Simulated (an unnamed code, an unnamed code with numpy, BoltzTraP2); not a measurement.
# RbTlI2 (invented, alpha-NaFeO2 type): band edges against volume, part 4 of 4

Wanted: the band edges of RbTlI2 (invented, alpha-NaFeO2 type) over a range of volumes. The cell was relaxed beforehand at this level; its volume lies 12.6 % under that of the starting entry.

unnamed code; DFT PBEsol, scalar-relativistic, plane waves, PAW.

So far, gap on the ground-state mesh (eV): step 2 (tighter thresholds) 2.92; step 3 (effective masses) 2.92; step 9 (curvature at the band edges, V/V0 1.03) 2.95; step 12 (effective masses, V/V0 0.97) 2.89; step 15 (curvature at the band edges, V/V0 0.94) 2.84.

## 17. Bands over the whole zone, V/V0 0.9

input.yaml

```yaml
crystal:
  lattice:
    - [2.406346905, 1.3893050334, 8.0091041461]
    - [-2.406346905, 1.3893050334, 8.0091041461]
    - [0.0, -2.7786100667, 8.0091041461]
  atoms:
    - { symbol: Rb, position: [1.0, 0.0, 0.0] }
    - { symbol: Tl, position: [0.5, 0.5, 0.5] }
    - { symbol: I, position: [0.2459738777, 0.2459738777, 0.2459738777] }
    - { symbol: I, position: [0.7540261223, 0.7540261223, 0.7540261223] }
kpoints:
  mp_grid: { grid: [6, 6, 6] }
  band_path:
    path:
      - [[0.0, 0.0, 0.0], [0.5, 0.5, 0.5], [0.8132731, 0.1867269, 0.5]]
      - [[0.5, -0.1867269, 0.1867269], [0.5, 0.0, 0.0], [0.0, 0.0, 0.0], [0.34336345, -0.34336345, 0.0]]
      - [[0.65663655, 0.0, 0.34336345], [0.5, 0.0, 0.5], [0.0, 0.0, 0.0]]
    npoints: 8
hamiltonian:
  xc: pbesol
scf:
  occupations: { method: gaussian, width: 0.01 }
  n_extra_bands: 10
output:
  eigenvalues: true
  boltztrap: { nscf_kmesh: [12, 12, 12] }
checkpoint:
  read: start.run
  write: ck
  compress: false
  write_wavefunctions: false
  write_every: 100000
```

Command:

```bash
> dft run input.yaml --threads 4 --pin off --max-ram 8192MiB --backend cpu --events-out ev --progress --plain --runs-dir out
```

Numbers of over 12 decimals in the logs are rounded to 6 here.

Log:

```text
[...]
Crystal: 4 atoms, lattice volume = 160.654 Å³
Basis set: ecut = 420 eV, 3099 PW (Γ), FFT grids on a1−a3, a2−a3, a3
Bands: 38, of which v1, the nominal top of the filled ones, is band 28 counted from 1 (27 counted from 0)
Symmetry: 12 space group operations
[...]
k-points: 32 of 216
[...]
--- Band table (eV; the first three rows and the last of 32) ---
  k-point 0: bands = [... 24 lower, 3.8589, 3.8589, 3.8600, 4.0107, 7.8988, 9.3003, 9.3003, 10.0147, ... 6 higher]
  k-point 1: bands = [... 24 lower, 3.5522, 3.8464, 3.9058, 4.6399, 8.3086, 8.6518, 9.3848, 10.2514, ... 6 higher]
  k-point 2: bands = [... 24 lower, 3.2791, 3.6437, 3.8894, 4.6583, 8.3732, 9.4897, 9.5026, 9.9880, ... 6 higher]
  k-point 31: bands = [... 24 lower, 3.6477, 3.9832, 3.9832, 4.8234, 7.6050, 9.0548, 9.0548, 10.1178, ... 6 higher]
[key lines of the parts left out:]
SCF converged after 3 iterations
Free energy (F): -29381.248356 eV
Fermi energy:    6.214166 eV
```

Run time: 13 s. Hardware: 4 threads of Arm Neoverse V2, shared host; peak memory 0.85 GiB; 51 s of CPU time.

## 18. Effective masses, V/V0 0.9

input.yaml, the sections that differ from step 17:

```yaml
kpoints:
  mp_grid: { grid: [6, 6, 6] }
output:
  eigenvalues: true
  eigenstates:
    kpoints:
      - [-0.5, -0.5, -0.5]
      - [-0.496936144, -0.503063856, -0.5]
      - [-0.498231082, -0.498231082, -0.503537836]
      - [-0.489802492, -0.489802492, -0.489802492]
      - [-0.496582713, -0.500915659, -0.502501628]
      - [-0.499084341, -0.503417287, -0.497498372]
      - [-0.490622799, -0.494955746, -0.492789273]
      - [-0.505044254, -0.509377201, -0.507210727]
      [... 151 more points cut here ...]
# crystal, hamiltonian, scf, checkpoint: as in step 17
```

Log:

```text
[...]
Crystal: 4 atoms, lattice volume = 160.654 Å³
Basis set: ecut = 420 eV, 3099 PW (Γ), FFT grids on a1−a3, a2−a3, a3
Bands: 38, of which v1, the nominal top of the filled ones, is band 28 counted from 1 (27 counted from 0)
Symmetry: 12 space group operations
[...]
k-points: 32 of 216
[...]
--- Band table (eV; the first three rows and the last of 32) ---
  k-point 0: bands = [... 24 lower, 3.8589, 3.8589, 3.8600, 4.0107, 7.8988, 9.3003, 9.3003, 10.0147, ... 6 higher]
  k-point 1: bands = [... 24 lower, 3.5522, 3.8464, 3.9058, 4.6399, 8.3086, 8.6518, 9.3848, 10.2514, ... 6 higher]
  k-point 2: bands = [... 24 lower, 3.2791, 3.6437, 3.8894, 4.6583, 8.3732, 9.4897, 9.5026, 9.9880, ... 6 higher]
  k-point 31: bands = [... 24 lower, 3.6477, 3.9832, 3.9832, 4.8234, 7.6050, 9.0548, 9.0548, 10.1178, ... 6 higher]
[key lines of the parts left out:]
SCF converged after 3 iterations
Free energy (F): -29381.248356 eV
Fermi energy:    6.214166 eV
```

Elapsed: 10 s, on 4 threads; peak memory 0.78 GiB; 40 s of CPU time.

Principal masses from central differences at 0.008 and 0.03 1/Å; none where several bands meet, where no mass tensor could be fitted or where the gap at the point is too small for a parabola. Band extrema:

```
      band             point      k1     k2     k3  valleys in the zone  degeneracy  E - E_VBM (eV)  direct gap there (eV)  m1 (m_e)  m2 (m_e)  m3 (m_e)  DOS mass of one valley (m_e)  conductivity mass (m_e)  non-parabolicity (1/eV)
conduction                 T    -0.5   -0.5   -0.5                    1           1           2.782                  2.782     0.274     0.274     0.873                         0.404                    0.356                        -
   valence                 T    -0.5   -0.5   -0.5                    1           1               0                  2.782     0.489      1.27      1.27                         0.922                    0.828                        -
   valence  (0.05,0.26,0.26)  0.0478  0.261  0.261                    6           1         -0.0591                  3.315     0.475      1.83      2.71                          1.33                    0.993                        -
```

At V/V0 = 0.9 the gap is 2.78 eV, from T to T, against 2.84 eV (T to T) at 0.94.

## 19. Another volume, V/V0 0.85

The next volume of the series.

The cell differs from the one that the last finished run ended in (a 8.477 → 8.240 Å, b 8.477 → 8.240 Å, c 8.477 → 8.240 Å, α 33.0 → 33.5°, β 33.0 → 33.5°, γ 33.0 → 33.5°).

input.yaml

```yaml
crystal:
  lattice:
    - [2.3742466926, 1.3707719671, 7.7700738572]
    - [-2.3742466926, 1.3707719671, 7.7700738572]
    - [0.0, -2.7415439341, 7.7700738572]
  atoms:
    - { symbol: Rb, position: [1.0, 0.0, 0.0] }
    - { symbol: Tl, position: [0.5, 0.5, 0.5] }
    - { symbol: I, position: [0.2451592412, 0.2451592412, 0.2451592412] }
    - { symbol: I, position: [0.7548407588, 0.7548407588, 0.7548407588] }
kpoints:
  mp_grid: { grid: [6, 6, 6] }
hamiltonian:
  xc: pbesol
scf:
  occupations: { method: gaussian, width: 0.02 }
output:
  forces: true
  stress: true
  eigenvalues: true
relax:
  adjacent_minimum: "off"
  f_tol: 0.001
  max_steps: 60
  cell: { stress_tol: 0.02, fix: [volume] }
```

Log:

```text
[...]
Crystal: 4 atoms, lattice volume = 151.729 Å³
Basis set: ecut = 420 eV, 2935 PW (Γ), FFT grids on a1−a3, a2−a3, a3, exchange–correlation on 64×64×120 points (8 copies of the dense FFT grid, shifted against one another)
Bands: 34, of which v1, the nominal top of the filled ones, is band 28 counted from 1 (27 counted from 0)
Symmetry: 12 space group operations
[...]
--- Relaxed structure (8 steps of the walk, 8 accepted, 1 SCFs on fresh bases) ---
[...]
cell:  # Å, volume = 151.7286 Å³
    - [2.326327, 1.343106, 8.093480]
    - [-2.326327, 1.343106, 8.093480]
    - [0, -2.686211, 8.093480]
  atoms:
    - { symbol: Rb, position: [1.0, 0.0, -5.551115123125783e-17] }
    - { symbol: Tl, position: [0.5, 0.5, 0.5] }
    - { symbol: I, position: [0.246456, 0.246456, 0.246456] }
    - { symbol: I, position: [0.753544, 0.753544, 0.753544] }
[key lines of the parts left out:]
SCF converged after 9 iterations
Free energy (F): -29381.099309 eV
Fermi energy:    6.991972 eV
P = ⅓ Tr σ = 3.4384 GPa (34.384 kbar)
```

Wall time 21 s (4 threads); peak memory 0.62 GiB.

The relaxation ends with a largest force component of 5.8e-5 eV/Å.

## 20. Band mesh and path, V/V0 0.85

input.yaml

```yaml
crystal:
  lattice:
    - [2.3263269778, 1.3431055069, 8.0934803396]
    - [-2.3263269778, 1.3431055069, 8.0934803396]
    - [0.0, -2.6862110137, 8.0934803396]
  atoms:
    - { symbol: Rb, position: [1.0, 0.0, 0.0] }
    - { symbol: Tl, position: [0.5, 0.5, 0.5] }
    - { symbol: I, position: [0.2464564136, 0.2464564136, 0.2464564136] }
    - { symbol: I, position: [0.7535435864, 0.7535435864, 0.7535435864] }
kpoints:
  mp_grid: { grid: [6, 6, 6] }
  band_path:
    path:
      - [[0.0, 0.0, 0.0], [0.5, 0.5, 0.5], [0.81497394, 0.18502606, 0.5]]
      - [[0.5, -0.18502606, 0.18502606], [0.5, 0.0, 0.0], [0.0, 0.0, 0.0], [0.34251303, -0.34251303, 0.0]]
      - [[0.65748697, 0.0, 0.34251303], [0.5, 0.0, 0.5], [0.0, 0.0, 0.0]]
    npoints: 8
hamiltonian:
  xc: pbesol
scf:
  occupations: { method: gaussian, width: 0.01 }
  n_extra_bands: 10
output:
  eigenvalues: true
  boltztrap: { nscf_kmesh: [12, 12, 12] }
checkpoint:
  read: start.run
  write: ck
  compress: false
  write_wavefunctions: false
  write_every: 100000
```

Log:

```text
[...]
Crystal: 4 atoms, lattice volume = 151.729 Å³
Basis set: ecut = 420 eV, 2991 PW (Γ), FFT grids on a1−a3, a2−a3, a3
Bands: 38, of which v1, the nominal top of the filled ones, is band 28 counted from 1 (27 counted from 0)
Symmetry: 12 space group operations
[...]
k-points: 32 of 216
[...]
--- Band table (eV; the first three rows and the last of 32) ---
  k-point 0: bands = [... 24 lower, 4.4061, 4.5006, 4.5006, 4.7595, 8.6614, 10.1255, 10.1255, 10.6862, ... 6 higher]
  k-point 1: bands = [... 24 lower, 4.1753, 4.3708, 4.5461, 5.3918, 9.0980, 9.3928, 10.1757, 10.7385, ... 6 higher]
  k-point 2: bands = [... 24 lower, 3.8670, 4.1424, 4.5145, 5.3587, 9.0622, 10.1493, 10.2143, 10.4314, ... 6 higher]
  k-point 31: bands = [... 24 lower, 4.2765, 4.6494, 4.6494, 5.6365, 8.3475, 9.8504, 9.8504, 10.6225, ... 6 higher]
[key lines of the parts left out:]
SCF converged after 3 iterations
Free energy (F): -29381.099314 eV
Fermi energy:    6.991976 eV
```

It took 14 s on 4 threads; peak memory 0.81 GiB; 53 s of CPU time.

The electronic bands at the labelled points (eV, zero at the Fermi level of the run; v1 is the highest filled band, c1 the lowest empty one):

```
     point     v4     v3     v2     v1    c1    c2    c3    c4
         Γ  -2.59  -2.49  -2.49  -2.23  1.67  3.13  3.13  3.69
   halfway  -2.67  -2.40  -2.40  -1.69  1.51  2.98  2.98  3.66
         T  -2.72  -2.34  -2.34  -1.35  1.35  2.86  2.86  3.63
   halfway  -3.16  -2.74  -2.58  -1.57  2.41  2.76  3.04  3.56
        H2  -3.71  -2.87  -2.73  -1.69  2.50  2.74  3.54  4.08
jump to H0  -3.71  -2.87  -2.73  -1.69  2.50  2.74  3.54  4.08
   halfway  -3.47  -2.92  -2.77  -1.70  2.59  3.12  3.23  3.66
         L  -3.26  -2.78  -2.50  -1.68  2.02  3.07  3.19  3.34
   halfway  -2.98  -2.76  -2.46  -1.58  2.09  2.83  3.22  3.55
         Γ  -2.59  -2.49  -2.49  -2.23  1.67  3.13  3.13  3.69
   halfway  -2.94  -2.91  -2.65  -1.59  2.33  2.76  3.29  3.98
        S0  -3.73  -2.91  -2.73  -1.70  2.54  2.75  3.58  4.08
jump to S2  -3.73  -2.91  -2.73  -1.70  2.54  2.75  3.58  4.08
   halfway  -3.46  -2.83  -2.67  -1.87  2.18  2.65  3.18  3.44
         F  -3.11  -2.85  -2.69  -2.25  1.89  2.41  3.36  3.38
   halfway  -3.00  -2.62  -2.43  -1.50  1.79  2.70  3.07  3.59
         Γ  -2.59  -2.49  -2.49  -2.23  1.67  3.13  3.13  3.69
```

The path shows a direct gap of 2.71 eV (valence top at T, conduction bottom at T).

## 21. Effective masses, V/V0 0.85

input.yaml, the sections that differ from step 20:

```yaml
kpoints:
  mp_grid: { grid: [6, 6, 6] }
output:
  eigenvalues: true
  eigenstates:
    kpoints:
      - [-0.5, -0.5, -0.5]
      - [-0.497038028, -0.502961972, -0.5]
      - [-0.498289905, -0.498289905, -0.50342019]
      - [-0.489695061, -0.489695061, -0.489695061]
      - [-0.49669635, -0.50088521, -0.50241844]
      - [-0.49911479, -0.50330365, -0.49758156]
      - [-0.490618877, -0.494807738, -0.492713308]
      - [-0.505192262, -0.509381123, -0.507286692]
      [... 151 more points cut here ...]
# crystal, hamiltonian, scf, checkpoint: as in step 20
```

Log:

```text
[...]
Crystal: 4 atoms, lattice volume = 151.729 Å³
Basis set: ecut = 420 eV, 2991 PW (Γ), FFT grids on a1−a3, a2−a3, a3
Bands: 38, of which v1, the nominal top of the filled ones, is band 28 counted from 1 (27 counted from 0)
Symmetry: 12 space group operations
[...]
k-points: 32 of 216
[...]
--- Band table (eV; the first three rows and the last of 32) ---
  k-point 0: bands = [... 24 lower, 4.4061, 4.5006, 4.5006, 4.7595, 8.6614, 10.1255, 10.1255, 10.6862, ... 6 higher]
  k-point 1: bands = [... 24 lower, 4.1753, 4.3708, 4.5461, 5.3918, 9.0980, 9.3928, 10.1757, 10.7385, ... 6 higher]
  k-point 2: bands = [... 24 lower, 3.8670, 4.1424, 4.5145, 5.3587, 9.0622, 10.1493, 10.2143, 10.4314, ... 6 higher]
  k-point 31: bands = [... 24 lower, 4.2765, 4.6494, 4.6494, 5.6365, 8.3475, 9.8504, 9.8504, 10.6225, ... 6 higher]
[key lines of the parts left out:]
SCF converged after 3 iterations
Free energy (F): -29381.099314 eV
Fermi energy:    6.991976 eV
```

Wall time 10 s (4 threads); peak memory 0.76 GiB.

Principal masses from central differences at 0.008 and 0.03 1/Å; none where several bands meet, where no mass tensor could be fitted or where the gap at the point is too small for a parabola; further search points (duplicates, points on the flank of a listed extremum, points without a mass tensor) are left out. Band extrema:

```
      band  point    k1    k2    k3  valleys in the zone  degeneracy  E - E_VBM (eV)  direct gap there (eV)  m1 (m_e)  m2 (m_e)  m3 (m_e)  DOS mass of one valley (m_e)  conductivity mass (m_e)  non-parabolicity (1/eV)
conduction      T  -0.5  -0.5  -0.5                    1           1           2.711                  2.711     0.253     0.253     0.748                         0.363                    0.325                        -
   valence      T  -0.5  -0.5  -0.5                    1           1               0                  2.711     0.386      1.07      1.07                         0.764                    0.674                        -
```

At V/V0 = 0.85 the gap is 2.71 eV, from T to T, against 2.78 eV (T to T) at 0.9.

## 22. The series

This step: DFT PBEsol, scalar-relativistic, plane waves, PAW (unnamed code with numpy post-processing).

Series, by row:

```
V/V0  pressure (GPa)  gap (eV)      VBM  CBM  electron conductivity mass (m_e)  hole conductivity mass (m_e)
1.06           -0.71     2.974  general    T                             0.413                          1.56
1.03           -0.39     2.951        T    T                             0.402                          1.38
   1               0     2.921        T    T                             0.393                          1.22
0.97            0.47     2.886        T    T                             0.384                          1.08
0.94            1.04     2.843        T    T                             0.375                         0.967
 0.9            1.96     2.782        T    T                             0.356                         0.828
0.85            3.44     2.711        T    T                             0.325                         0.674
```

Table of gap by pressure:

```
pressure (GPa)  gap (eV)
         -0.71      2.97
         -0.39      2.95
          0.00      2.92
          0.47      2.89
          1.04      2.84
          1.96      2.78
          3.44      2.71
```

## 23. Results

```
V/V0, first and last                             : 1.06 and 0.85
pressure (GPa), first and last                   : -0.71 and 3.44
gap (eV), first and last                         : 2.974 and 2.711
VBM, first and last                              : general and T
electron conductivity mass (m_e), first and last : 0.413 and 0.325
hole conductivity mass (m_e), first and last     : 1.56 and 0.674
```

In words: A parabola through the 4 points from -0.4 to 1.0 GPa with the conduction minimum at T gives a gap of 2.92 eV and a slope of -76 meV/GPa at zero pressure. The gap narrows with pressure over the whole range. A real crystal may change phase within this range. Semilocal functionals usually give gaps that are too small, and light masses that are too light along with them. Spin–orbit coupling is left out, which can shift and split bands of the heavier elements. The structure was built on a prototype and is not known to exist; its stability against other structures was not tested.

[Launcher and loader lines and one remark on files are left out of these logs.]

[Logs are printed without paths, hosts, clocks, repeated set-up lines and the standing remarks that a program may print on its own settings, such as how far it seeks lower states.]

[Hosts, paths, dates, database ids (printed as entryN), source tags and the programs' standing remarks are cut or masked in the printed files.]
